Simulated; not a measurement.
# (SrO)3(MgS)1 [001] superlattice, started as rocksalt type: following an unstable mode, part 2 of 3

Wanted: the energy along a soft mode of (SrO)3(MgS)1 [001] superlattice, started as rocksalt type and the structure at the end.

DFT PBEsol, scalar-relativistic, plane waves, PAW.

So far. Step 2 (Zone-centre response): Before it was imposed, the acoustic sum rule was missed by 1.5e-4 eV/Å² and the charge sum rule by 0.018 e. Small misses are needed for a sound result but don't prove that mesh and cutoff are converged. The lowest optical mode is imaginary, 201.1i cm⁻¹, so the energy falls along it.

The structure was built from a prototype and need not be the compound's stable phase.

## (3) The mode frozen in, largest atomic shift 0 Å

The mode followed lies at Γ with frequency 201.1i cm⁻¹, the softest among the wavevectors solved. At small amplitude the distorted cell has space group no. 99 by a symmetry search on the positions. The undistorted cell that holds it gives the zero of energy on the same k mesh.

input.yaml reads:

```yaml
crystal:
  lattice:
    - [2.5420180968, 2.5420180968, 0.0]
    - [-2.5420180968, 2.5420180968, 0.0]
    - [0.0, 0.0, 10.7616019168]
  atoms:
    - { symbol: Mg, position: [0.5, 0.5, 0.75] }
    - { symbol: O, position: [0.5, 0.5, 0.0091390171] }
    - { symbol: O, position: [0.0, 0.0, 0.25] }
    - { symbol: O, position: [0.5, 0.5, 0.4908609829] }
    - { symbol: S, position: [0.0, 0.0, 0.75] }
    - { symbol: Sr, position: [0.0, 0.0, 0.0138986372] }
    - { symbol: Sr, position: [0.5, 0.5, 0.25] }
    - { symbol: Sr, position: [0.0, 0.0, 0.4861013628] }
kpoints:
  mp_grid: { grid: [8, 8, 2] }
hamiltonian:
  xc: pbesol
scf:
  occupations: { method: gaussian, width: 0.02 }
output:
  forces: true
  stress: true
  eigenvalues: true
```

Command:

```sh
$ dft run input.yaml --threads 8 --pin off --max-ram 14336MiB --backend cpu --events-out ev --progress --plain --runs-dir out
```

Numbers of over 12 decimals in the logs are rounded to 6 here.

What it wrote:

```text
[...]
Crystal: 8 atoms, lattice volume = 139.080 Å³
Basis set: ecut = 420 eV, 2691 PW (Γ), exchange–correlation on 50×50×144 points (8 copies of the dense FFT grid, shifted against one another)
Bands: 40, of which v1, the nominal top of the filled ones, is band 32 counted from 1 (31 counted from 0)
Symmetry: 16 space group operations
[...]
k-points: 30 of 128
[...]
k-point 0: bands = [... 28 lower, 7.3195, 7.3195, 7.3990, 7.3990, 10.4065, 10.5879, 11.7255, 12.1225, ... 3 higher]
  k-point 1: bands = [... 28 lower, 7.3498, 7.3498, 7.3662, 7.3662, 10.6411, 10.7307, 11.3953, 11.9425, ... 3 higher]
  k-point 2: bands = [... 28 lower, 7.0470, 7.1460, 7.1583, 7.2262, 10.9120, 11.0440, 12.0823, 12.4069, ... 3 higher]
  k-point 29: bands = [... 28 lower, 7.1273, 7.1273, 7.1671, 7.1671, 10.2671, 11.1087, 11.1087, 11.6522, ... 3 higher]
[key lines of the parts left out:]
SCF converged after 7 iterations
Free energy (F): -14967.678949 eV
Fermi energy:    8.765443 eV
P = ⅓ Tr σ = -0.0035 GPa (-0.035 kbar)
```

Wall time 2.9 s (8 threads of Intel Xeon Platinum 8559C (Emerald Rapids), shared host); peak memory 0.66 GiB; 11 s of CPU time.

Numbers from this step:

```
pressure                         : -0.003532 GPa
energy from the undistorted cell : 0 meV/atom
```

At this level the gap is 2.73 eV on the k-mesh of the self-consistent run, which can miss the band edges.

## (4) The mode frozen in, largest atomic shift 0.45 Å

The atoms are moved along the unstable eigenvector, the largest shift by 0.45 Å, with the cell fixed.

input.yaml, the sections that differ from step 3:

```yaml
crystal:
  lattice:
    - [2.5420180968, 2.5420180968, 0.0]
    - [-2.5420180968, 2.5420180968, 0.0]
    - [0.0, 0.0, 10.7616019168]
  atoms:
    - { symbol: Mg, position: [0.5, 0.5, 0.708184664] }
    - { symbol: O, position: [0.5, 0.5, 0.0361486818] }
    - { symbol: O, position: [0.0, 0.0, 0.2598880036] }
    - { symbol: O, position: [0.5, 0.5, 0.5178706476] }
    - { symbol: S, position: [0.0, 0.0, 0.7512503228] }
    - { symbol: Sr, position: [0.0, 0.0, 0.0144069916] }
    - { symbol: Sr, position: [0.5, 0.5, 0.24845582] }
    - { symbol: Sr, position: [0.0, 0.0, 0.4866097172] }
# kpoints, hamiltonian, scf, output: as in step 3
```

What it wrote:

```text
[...]
Crystal: 8 atoms, lattice volume = 139.080 Å³
Basis set: ecut = 420 eV, 2691 PW (Γ), exchange–correlation on 50×50×144 points (8 copies of the dense FFT grid, shifted against one another)
Bands: 40, of which v1, the nominal top of the filled ones, is band 32 counted from 1 (31 counted from 0)
Symmetry: 8 space group operations
[...]
k-points: 30 of 128
[...]
k-point 0: bands = [... 28 lower, 6.9622, 7.1120, 7.3240, 7.3240, 10.4499, 10.6223, 11.4739, 12.0156, ... 3 higher]
  k-point 1: bands = [... 28 lower, 6.9582, 6.9582, 7.3217, 7.3217, 10.4875, 10.9806, 11.2947, 11.7605, ... 3 higher]
  k-point 2: bands = [... 28 lower, 6.9303, 6.9686, 7.1698, 7.1703, 10.8635, 11.1811, 11.8493, 12.3012, ... 3 higher]
  k-point 29: bands = [... 28 lower, 6.6423, 6.9305, 6.9973, 6.9973, 10.5971, 11.2515, 11.2515, 11.9723, ... 3 higher]
[key lines of the parts left out:]
SCF converged after 7 iterations
Free energy (F): -14968.013210 eV
Fermi energy:    8.886980 eV
P = ⅓ Tr σ = 1.2921 GPa (12.921 kbar)
```

It took 2.1 s on 8 threads; peak memory 0.56 GiB; 13 s of CPU time.

This step gave:

| Quantity | Value |
| --- | --- |
| pressure | 1.292 GPa |
| gap on the k-mesh | 3.126 eV |
| energy from the undistorted cell | -41.78 meV/atom |

The energy, extrapolated to zero smearing, is -41.78 meV/atom against the undistorted cell.

The run ends at a pressure of 1.29 GPa, with forces up to 0.30 eV/Å.

## (5) Energy along the mode, all amplitudes (two of the runs are shown above)

An imaginary frequency means negative curvature, so the energy should fall and then rise again as anharmonic terms take over.

This step gave:

| Item | Value |
| --- | --- |
| depth at the lowest point sampled | 41.78 meV/atom |
| largest atomic shift at that point | 0.45 Å |

Energy from the parent against largest atomic shift:

| largest atomic shift (Å) | energy from the parent (meV/atom) |
| --- | --- |
| 0.000 | 0 |
| 0.040 | -0.574 |
| 0.080 | -2.28 |
| 0.140 | -6.82 |
| 0.220 | -15.9 |
| 0.320 | -29.9 |
| 0.450 | -41.8 |
| 0.600 | -7.20 |

Displacement at unit largest shift by atom:

| atom | x (Å) | y (Å) | z (Å) | size |
| --- | --- | --- | --- | --- |
| Mg1 | 0.00 | 0.00 | -1.00 | 1.00 |
| O2 | 0.00 | 0.00 | 0.65 | 0.65 |
| O3 | 0.00 | 0.00 | 0.24 | 0.24 |
| O4 | 0.00 | 0.00 | 0.65 | 0.65 |
| S5 | 0.00 | 0.00 | 0.03 | 0.03 |
| Sr6 | 0.00 | 0.00 | 0.01 | 0.01 |
| Sr7 | 0.00 | 0.00 | -0.04 | 0.04 |
| Sr8 | 0.00 | 0.00 | 0.01 | 0.01 |

The lowest of the steps tried is at 0.45 Å, 41.8 meV/atom below the parent; the bottom of the well need not coincide with a step.

## (6) Relaxing from the distorted cell

Starting from the lowest point found, all atoms and the cell are let go, so that strain and other modes of the same symmetry can join in.

input.yaml: that of step 4 with these lines changed.

```diff
@@ -19,3 +19,3 @@
 scf:
-  occupations: { method: gaussian, width: 0.02 }
+  occupations: { method: fixed }
 output:
@@ -24 +24,6 @@
   eigenvalues: true
+relax:
+  adjacent_minimum: "off"
+  f_tol: 0.002
+  max_steps: 120
+  cell: { stress_tol: 0.03 }
```

What it wrote:

```text
[...]
Crystal: 8 atoms, lattice volume = 139.080 Å³
Basis set: ecut = 420 eV, 2691 PW (Γ), exchange–correlation on 50×50×144 points (8 copies of the dense FFT grid, shifted against one another)
Bands: 40, of which v1, the nominal top of the filled ones, is band 32 counted from 1 (31 counted from 0)
Symmetry: 8 space group operations
[...]
k-points: 30 of 128
[...]
SCF iter   1: F=—  HF=-14968.057738 eV  |F-HF|=—  |Δ(HF+E_count)|=         —  Δρ=1.22e-2  dr2=1.96e-1  ethr=1.77e-3  ⟨swp⟩=5.6  Hψ=5254  notcnv=0  defer=142
[...]
SCF iter   9: F=-14968.013210 eV  HF=-14968.013210 eV  |F-HF|=1.76e-9  |Δ(HF+E_count)|=   2.25e-8  Δρ=2.38e-6  dr2=6.99e-9  ethr=1.56e-10  ⟨swp⟩=5.0  Hψ=4053  notcnv=0
SCF 1 converged in 9 iterations: F = -14968.013210 eV  dr2 = 6.99e-9
[...]
relax step   1: F+E_penalty+E_count = -14968.01320986 eV  Δ(F+E_penalty+E_count) = +0.000e0 eV  max|allowed force component| = 3.009e-1 eV/Å  Δτ_max = 0.0000 Å  P = +1.292 GPa  Ω = 139.080 Å³  (9 SCF iters, dr2 threshold 1.00e-7 eV, accepted)
Crystal: 8 atoms, lattice volume = 144.403 Å³
Basis set: ecut = 420 eV, 2833 PW (Γ), exchange–correlation on 50×50×144 points (8 copies of the dense FFT grid, shifted against one another)
[...]
iter 1 solved again at ethr=3.53e-4 eV; its pass at ethr=3.10e-3 eV (dr2=2.26e-1 eV) is discarded
[...]
SCF iter   8: F=-14968.089500 eV  HF=-14968.089500 eV  |F-HF|=1.19e-7  |Δ(HF+E_count)|=   1.21e-6  Δρ=1.47e-5  dr2=3.78e-7  ethr=1.25e-9  ⟨swp⟩=13.7  Hψ=8113  notcnv=0
SCF 2 converged in 8 iterations: F = -14968.089500 eV  dr2 = 3.78e-7
relax step   2: F+E_penalty+E_count = -14968.08949985 eV  Δ(F+E_penalty+E_count) = -7.629e-2 eV  max|allowed force component| = 5.138e-1 eV/Å  Δτ_max = 0.1809 Å  P = -0.553 GPa  Ω = 144.403 Å³  energy of the carried Pulay correction = -9.291e-3 eV  (8 SCF iters, dr2 threshold 8.00e-7 eV, accepted)
Crystal: 8 atoms, lattice volume = 143.223 Å³
Basis set: ecut = 420 eV, 2769 PW (Γ), exchange–correlation on 50×50×144 points (8 copies of the dense FFT grid, shifted against one another)
[...]
SCF iter   7: F=-14968.118051 eV  HF=-14968.118051 eV  |F-HF|=1.65e-7  |Δ(HF+E_count)|=   1.15e-7  Δρ=1.65e-5  dr2=4.08e-7  ethr=1.25e-9  ⟨swp⟩=11.4  Hψ=8078  notcnv=0
SCF 3 converged in 7 iterations: F = -14968.118051 eV  dr2 = 4.08e-7
relax step   3: F+E_penalty+E_count = -14968.11805054 eV  Δ(F+E_penalty+E_count) = -2.855e-2 eV  max|allowed force component| = 1.618e-1 eV/Å  Δτ_max = 0.0431 Å  P = -0.286 GPa  Ω = 143.223 Å³  energy of the carried Pulay correction = -7.262e-3 eV  (7 SCF iters, dr2 threshold 8.00e-7 eV, accepted)
[... from here on, the SCF cycles and remarks between the steps are left out ...]
relax step   4: F+E_penalty+E_count = -14968.12394900 eV  Δ(F+E_penalty+E_count) = -5.898e-3 eV  max|allowed force component| = 2.298e-1 eV/Å  Δτ_max = 0.0621 Å  P = -0.111 GPa  Ω = 143.103 Å³  energy of the carried Pulay correction = -7.054e-3 eV  (6 SCF iters, dr2 threshold 8.00e-7 eV, accepted)
relax step   5: F+E_penalty+E_count = -14968.13055117 eV  Δ(F+E_penalty+E_count) = -6.602e-3 eV  max|allowed force component| = 6.575e-2 eV/Å  Δτ_max = 0.0193 Å  P = +0.244 GPa  Ω = 142.529 Å³  energy of the carried Pulay correction = -6.062e-3 eV  (6 SCF iters, dr2 threshold 8.00e-7 eV, accepted)
relax step   6: F+E_penalty+E_count = -14968.13047449 eV  Δ(F+E_penalty+E_count) = +7.668e-5 eV  max|allowed force component| = 1.579e-2 eV/Å  Δτ_max = 0.0082 Å  P = -0.064 GPa  Ω = 143.043 Å³  energy of the carried Pulay correction = -6.952e-3 eV  (5 SCF iters, dr2 threshold 2.70e-7 eV, accepted)
relax step   7: F+E_penalty+E_count = -14968.13066812 eV  Δ(F+E_penalty+E_count) = -1.936e-4 eV  max|allowed force component| = 2.283e-3 eV/Å  Δτ_max = 0.0018 Å  P = +0.001 GPa  Ω = 142.961 Å³  energy of the carried Pulay correction = -6.809e-3 eV  (5 SCF iters, dr2 threshold 1.56e-8 eV, accepted)
relax step   8: F+E_penalty+E_count = -14968.13067124 eV  Δ(F+E_penalty+E_count) = -3.126e-6 eV  max|allowed force component| = 4.753e-4 eV/Å  Δτ_max = 0.0005 Å  P = +0.001 GPa  Ω = 142.960 Å³  energy of the carried Pulay correction = -6.808e-3 eV  (6 SCF iters, dr2 threshold 3.26e-10 eV, accepted)
relax step   9: F+E_penalty+E_count = -14968.14373197 eV  Δ(F+E_penalty+E_count) = -1.306e-2 eV  max|allowed force component| = 2.436e-3 eV/Å  Δτ_max = 0.0000 Å  P = +0.139 GPa  Ω = 142.960 Å³  stress off target by 3.50e-1 GPa  SCF on the basis re-selected at this cell (its energy is not comparable with the rows above)  (9 SCF iters)
relax step  10: F+E_penalty+E_count = -14968.14394205 eV  Δ(F+E_penalty+E_count) = -2.101e-4 eV  max|allowed force component| = 9.692e-3 eV/Å  Δτ_max = 0.0076 Å  P = +0.062 GPa  Ω = 143.225 Å³  energy of the carried Pulay correction = -4.197e-4 eV  (6 SCF iters, dr2 threshold 3.06e-7 eV, accepted)
relax step  11: F+E_penalty+E_count = -14968.14377215 eV  Δ(F+E_penalty+E_count) = +1.699e-4 eV  max|allowed force component| = 2.727e-3 eV/Å  Δτ_max = 0.0029 Å  P = +0.006 GPa  Ω = 143.384 Å³  energy of the carried Pulay correction = -6.837e-4 eV  (6 SCF iters, dr2 threshold 3.08e-8 eV, accepted)
relax step  12: F+E_penalty+E_count = -14968.14373773 eV  Δ(F+E_penalty+E_count) = +3.442e-5 eV  max|allowed force component| = 2.798e-3 eV/Å  Δτ_max = 0.0005 Å  P = -0.004 GPa  Ω = 143.404 Å³  energy of the carried Pulay correction = -7.199e-4 eV  (6 SCF iters, dr2 threshold 4.65e-10 eV, accepted)
relax step  13: F+E_penalty+E_count = -14968.14374524 eV  Δ(F+E_penalty+E_count) = -7.515e-6 eV  max|allowed force component| = 3.618e-3 eV/Å  Δτ_max = 0.0003 Å  P = +0.001 GPa  Ω = 143.400 Å³  energy of the carried Pulay correction = -7.126e-4 eV  (5 SCF iters, dr2 threshold 4.89e-10 eV, accepted)
relax step  14: F+E_penalty+E_count = -14968.14374147 eV  Δ(F+E_penalty+E_count) = +3.774e-6 eV  max|allowed force component| = 3.129e-4 eV/Å  Δτ_max = 0.0004 Å  P = -0.002 GPa  Ω = 143.403 Å³  energy of the carried Pulay correction = -7.171e-4 eV  (5 SCF iters, dr2 threshold 8.18e-10 eV, accepted)
[...]
SCF iter   1: F=—  HF=-14968.144475 eV  |F-HF|=—  |Δ(HF+E_count)|=         —  Δρ=4.95e-5  dr2=2.13e-7  ethr=4.45e-7  ⟨swp⟩=3.8  Hψ=8352  notcnv=0  defer=179
eigensolver tolerance schedule: the retry pair's looser diagonalisation over-reported the residual by 1335.43 of it (diagonalisation noise at 0.24 of the residual, at the tolerance the schedule requests for it); recorded, not acted on — ethr = c·dr2/N_el stays at c = 1.0e-1
[...]
SCF iter   2: F=—  HF=-14968.144463 eV  |F-HF|=—  |Δ(HF+E_count)|=   1.25e-5  Δρ=2.48e-5  dr2=6.30e-8  ethr=3.33e-10  ⟨swp⟩=3.2  Hψ=2812  notcnv=0  defer=178
[...]
SCF iter   7: F=-14968.144467 eV  HF=-14968.144467 eV  |F-HF|=3.64e-12  |Δ(HF+E_count)|=  3.64e-12  Δρ=2.54e-8  dr2=1.29e-12  ethr=1.00e-12  ⟨swp⟩=6.0  Hψ=5562  notcnv=0
SCF 15 converged in 7 iterations: F = -14968.144467 eV  dr2 = 1.29e-12
relax step  15: F+E_penalty+E_count = -14968.14446679 eV  Δ(F+E_penalty+E_count) = -7.253e-4 eV  max|allowed force component| = 3.085e-4 eV/Å  Δτ_max = 0.0000 Å  P = +0.001 GPa  Ω = 143.403 Å³  stress off target by 1.55e-2 GPa  SCF on the basis re-selected at this cell (its energy is not comparable with the rows above)  (7 SCF iters)
[...]
SCF converged after 7 iterations
Free energy (F): -14968.144467 eV
[...]
Internal energy: -14968.144467 eV  (E = F + TS)
E sigma→0 (E₀):  -14968.144467 eV
Fermi energy:    7.009613 eV
[...]
--- Forces (eV/Å), atoms counted from 1 ---
  atom   1  Mg    -0.00000000     0.00000000    -0.00030842
  atom   2  O      0.00000000    -0.00000000     0.00008664
  atom   3  O      0.00000000    -0.00000000     0.00005089
  atom   4  O     -0.00000000     0.00000000    -0.00015299
  atom   5  S      0.00000000    -0.00000000     0.00016996
  atom   6  Sr    -0.00000000     0.00000000    -0.00024785
  atom   7  Sr     0.00000000    -0.00000000     0.00012811
  atom   8  Sr     0.00000000    -0.00000000     0.00027464
  max |Σ_I F_I| component: 9.84e-7 eV/Å
--- Stress (GPa, compression-positive) ---
       -0.006989      -0.000000       0.000000
       -0.000000      -0.006989      -0.000000
        0.000000      -0.000000       0.015496
  P = ⅓ Tr σ = 0.0005 GPa (0.005 kbar)
--- Band table (eV; the first three rows and the last of 30) ---
  k-point 0: bands = [... 28 lower, 6.7384, 6.7384, 6.9017, 6.9017, 10.2264, 10.3289, 11.1100, 11.6420, ... 4 higher]
  k-point 1: bands = [... 28 lower, 6.7299, 6.7299, 6.9024, 6.9024, 10.3592, 10.6623, 10.9922, 11.3292, ... 4 higher]
  k-point 2: bands = [... 28 lower, 6.5395, 6.7028, 6.7387, 6.7516, 10.7044, 10.8057, 11.4943, 11.9624, ... 4 higher]
  k-point 29: bands = [... 28 lower, 6.4041, 6.4637, 6.4869, 6.4869, 10.2073, 11.1690, 11.1690, 11.6097, ... 4 higher]
--- Relaxed structure (13 steps of the walk, 13 accepted, 2 SCFs on fresh bases) ---
  F+E_penalty+E_count = -14968.14446679 eV   max|allowed force component| = 3.085e-4 eV/Å   (the final SCF, on the basis selected at the relaxed cell)
  cell:  # Å, volume = 143.4026 Å³
    - [2.509869, 2.509869, 0]
    - [-2.509869, 2.509869, 0]
    - [0, 0, 11.382162]
  atoms:
    - { symbol: Mg, position: [0.5, 0.5, 0.694677] }
    - { symbol: O, position: [0.5, 0.5, 0.042334] }
    - { symbol: O, position: [0, 0, 0.273015] }
    - { symbol: O, position: [0.5, 0.5, 0.517922] }
    - { symbol: S, position: [0, 0, 0.747979] }
    - { symbol: Sr, position: [0, 0, 0.00981581] }
    - { symbol: Sr, position: [0.5, 0.5, 0.249893] }
    - { symbol: Sr, position: [0, 0, 0.487179] }
```

It took 32 s on 8 threads; peak memory 0.68 GiB.

The steps of the relaxation:

| step | energy less that of the first step (eV) | largest force component (eV/Å) | pressure (GPa) | volume (Å³) |
| --- | --- | --- | --- | --- |
| 1 | 0.0000 | 0.3009 | 1.29 | 139.08 |
| 2 | -0.0763 | 0.5138 | -0.55 | 144.40 |
| 3 | -0.1048 | 0.1618 | -0.29 | 143.22 |
| 4 | -0.1107 | 0.2298 | -0.11 | 143.10 |
| 5 | -0.1173 | 0.0658 | 0.24 | 142.53 |
| 6 | -0.1173 | 0.0158 | -0.06 | 143.04 |
| 7 | -0.1175 | 0.0023 | 0.00 | 142.96 |
| 8 | -0.1175 | 0.0005 | 0.00 | 142.96 |
| 9* | -0.1305 | 0.0024 | 0.14 | 142.96 |
| 10 | -0.1307 | 0.0097 | 0.06 | 143.23 |
| 11 | -0.1306 | 0.0027 | 0.01 | 143.38 |
| 12 | -0.1305 | 0.0028 | 0.00 | 143.40 |
| 13 | -0.1305 | 0.0036 | 0.00 | 143.40 |
| 14 | -0.1305 | 0.0003 | 0.00 | 143.40 |
| 15* | -0.1313 | 0.0003 | 0.00 | 143.40 |

Relaxation steps marked * repeat the geometry before them on a plane-wave basis chosen anew for their cell, so energy and pressure can jump there.

The run keeps the 8 symmetry operations that it works with, so distortions that break them were not tested.

| conventional cell, symmetrised | before | after | change |
| --- | --- | --- | --- |
| a (Å) | 3.595 | 3.549 | -1.3 % |
| b (Å) | 3.595 | 3.549 | -1.3 % |
| c (Å) | 10.762 | 11.382 | +5.8 % |
| volume (Å³/atom) | 17.38 | 17.93 | +3.1 % |

The atoms that moved most (Å, as changes of fractional coordinates times the final cell):

| atom | dx | dy | dz | length |
| --- | --- | --- | --- | --- |
| Mg1 | 0.000 | 0.000 | -0.154 | 0.154 |
| O3 | 0.000 | 0.000 | 0.149 | 0.149 |
| O2 | 0.000 | 0.000 | 0.070 | 0.070 |
| Sr6 | 0.000 | 0.000 | -0.052 | 0.052 |
| S5 | 0.000 | 0.000 | -0.037 | 0.037 |
| Sr7 | 0.000 | 0.000 | 0.016 | 0.016 |
| Sr8 | 0.000 | 0.000 | 0.006 | 0.006 |

Numbers from this step:

| Quantity | Value |
| --- | --- |
| pressure | 5.06e-4 GPa |
| gap on the k-mesh | 3.141 eV |
| volume per atom | 17.93 Å³ |

The distorted start has space group P4mm; the relaxation ends in P4mm.

## (7) The new phase in its own primitive cell

The relaxed structure is symmetrised, reduced to its primitive cell and relaxed tightly, as its phonons need.

input.yaml reads:

```yaml
crystal:
  lattice:
    - [3.5494909086, 0.0, 0.0]
    - [0.0, 3.5494909086, 0.0]
    - [0.0, 0.0, 11.3821620938]
  atoms:
    - { symbol: Mg, position: [0.5, 0.5, 0.6946768949] }
    - { symbol: O, position: [0.5, 0.5, 0.042334382] }
    - { symbol: O, position: [0.0, 0.0, 0.2730148059] }
    - { symbol: O, position: [0.5, 0.5, 0.5179224477] }
    - { symbol: S, position: [0.0, 0.0, 0.7479786584] }
    - { symbol: Sr, position: [0.0, 0.0, 0.0098158108] }
    - { symbol: Sr, position: [0.5, 0.5, 0.2498925823] }
    - { symbol: Sr, position: [0.0, 0.0, 0.4871792666] }
kpoints:
  mp_grid: { grid: [6, 6, 2] }
hamiltonian:
  xc: pbesol
scf:
  occupations: { method: fixed }
output:
  forces: true
  stress: true
  eigenvalues: true
relax:
  adjacent_minimum: "off"
  f_tol: 0.001
  max_steps: 60
  cell: { stress_tol: 0.01 }
```

What it wrote:

```text
[...]
Crystal: 8 atoms, lattice volume = 143.403 Å³
Basis set: ecut = 420 eV, 2795 PW (Γ), exchange–correlation on 48×48×160 points (8 copies of the dense FFT grid, shifted against one another)
Bands: 40, of which v1, the nominal top of the filled ones, is band 32 counted from 1 (31 counted from 0)
Symmetry: 8 space group operations
[...]
k-points: 20 of 72
[...]
- [0.0, 3.549266, 0.0]
    - [0, 0.0, 11.385551]
  atoms:
    - { symbol: Mg, position: [0.500000, 0.500000, 0.694660] }
    - { symbol: O, position: [0.500000, 0.500000, 0.042347] }
    - { symbol: O, position: [0, 0.0, 0.273062] }
    - { symbol: O, position: [0.500000, 0.500000, 0.517959] }
    - { symbol: S, position: [0, 0.0, 0.747955] }
    - { symbol: Sr, position: [0, 0.0, 0.00977229] }
    - { symbol: Sr, position: [0.500000, 0.500000, 0.249871] }
    - { symbol: Sr, position: [0, 0.0, 0.487189] }
[key lines of the parts left out:]
SCF converged after 9 iterations
Free energy (F): -14968.142146 eV
Fermi energy:    7.011182 eV
P = ⅓ Tr σ = -0.0019 GPa (-0.019 kbar)
```

It took 5.9 s on 8 threads; peak memory 0.63 GiB; 37 s of CPU time.

Little changed from the start: no atom moved by 0.005 Å and no cell edge by 0.1 %.

Numbers from this step:

* pressure: -0.001942 GPa
* gap on the k-mesh: 3.138 eV
* direct gap on mesh: 3.326 eV

The largest force component left is 0.78 meV/Å and the pressure is -0.002 GPa, within the tolerances set. The cell now holds 17.93 Å³/atom.

(Part 2 of 3 ends here.)

[Logs are printed without paths, hosts, clocks, repeated set-up lines and the standing remarks that a program may print on its own settings, such as how far it seeks lower states.]

[Hosts, paths, dates, database ids (printed as entryN), source tags and the programs' standing remarks are cut or masked in the printed files.]
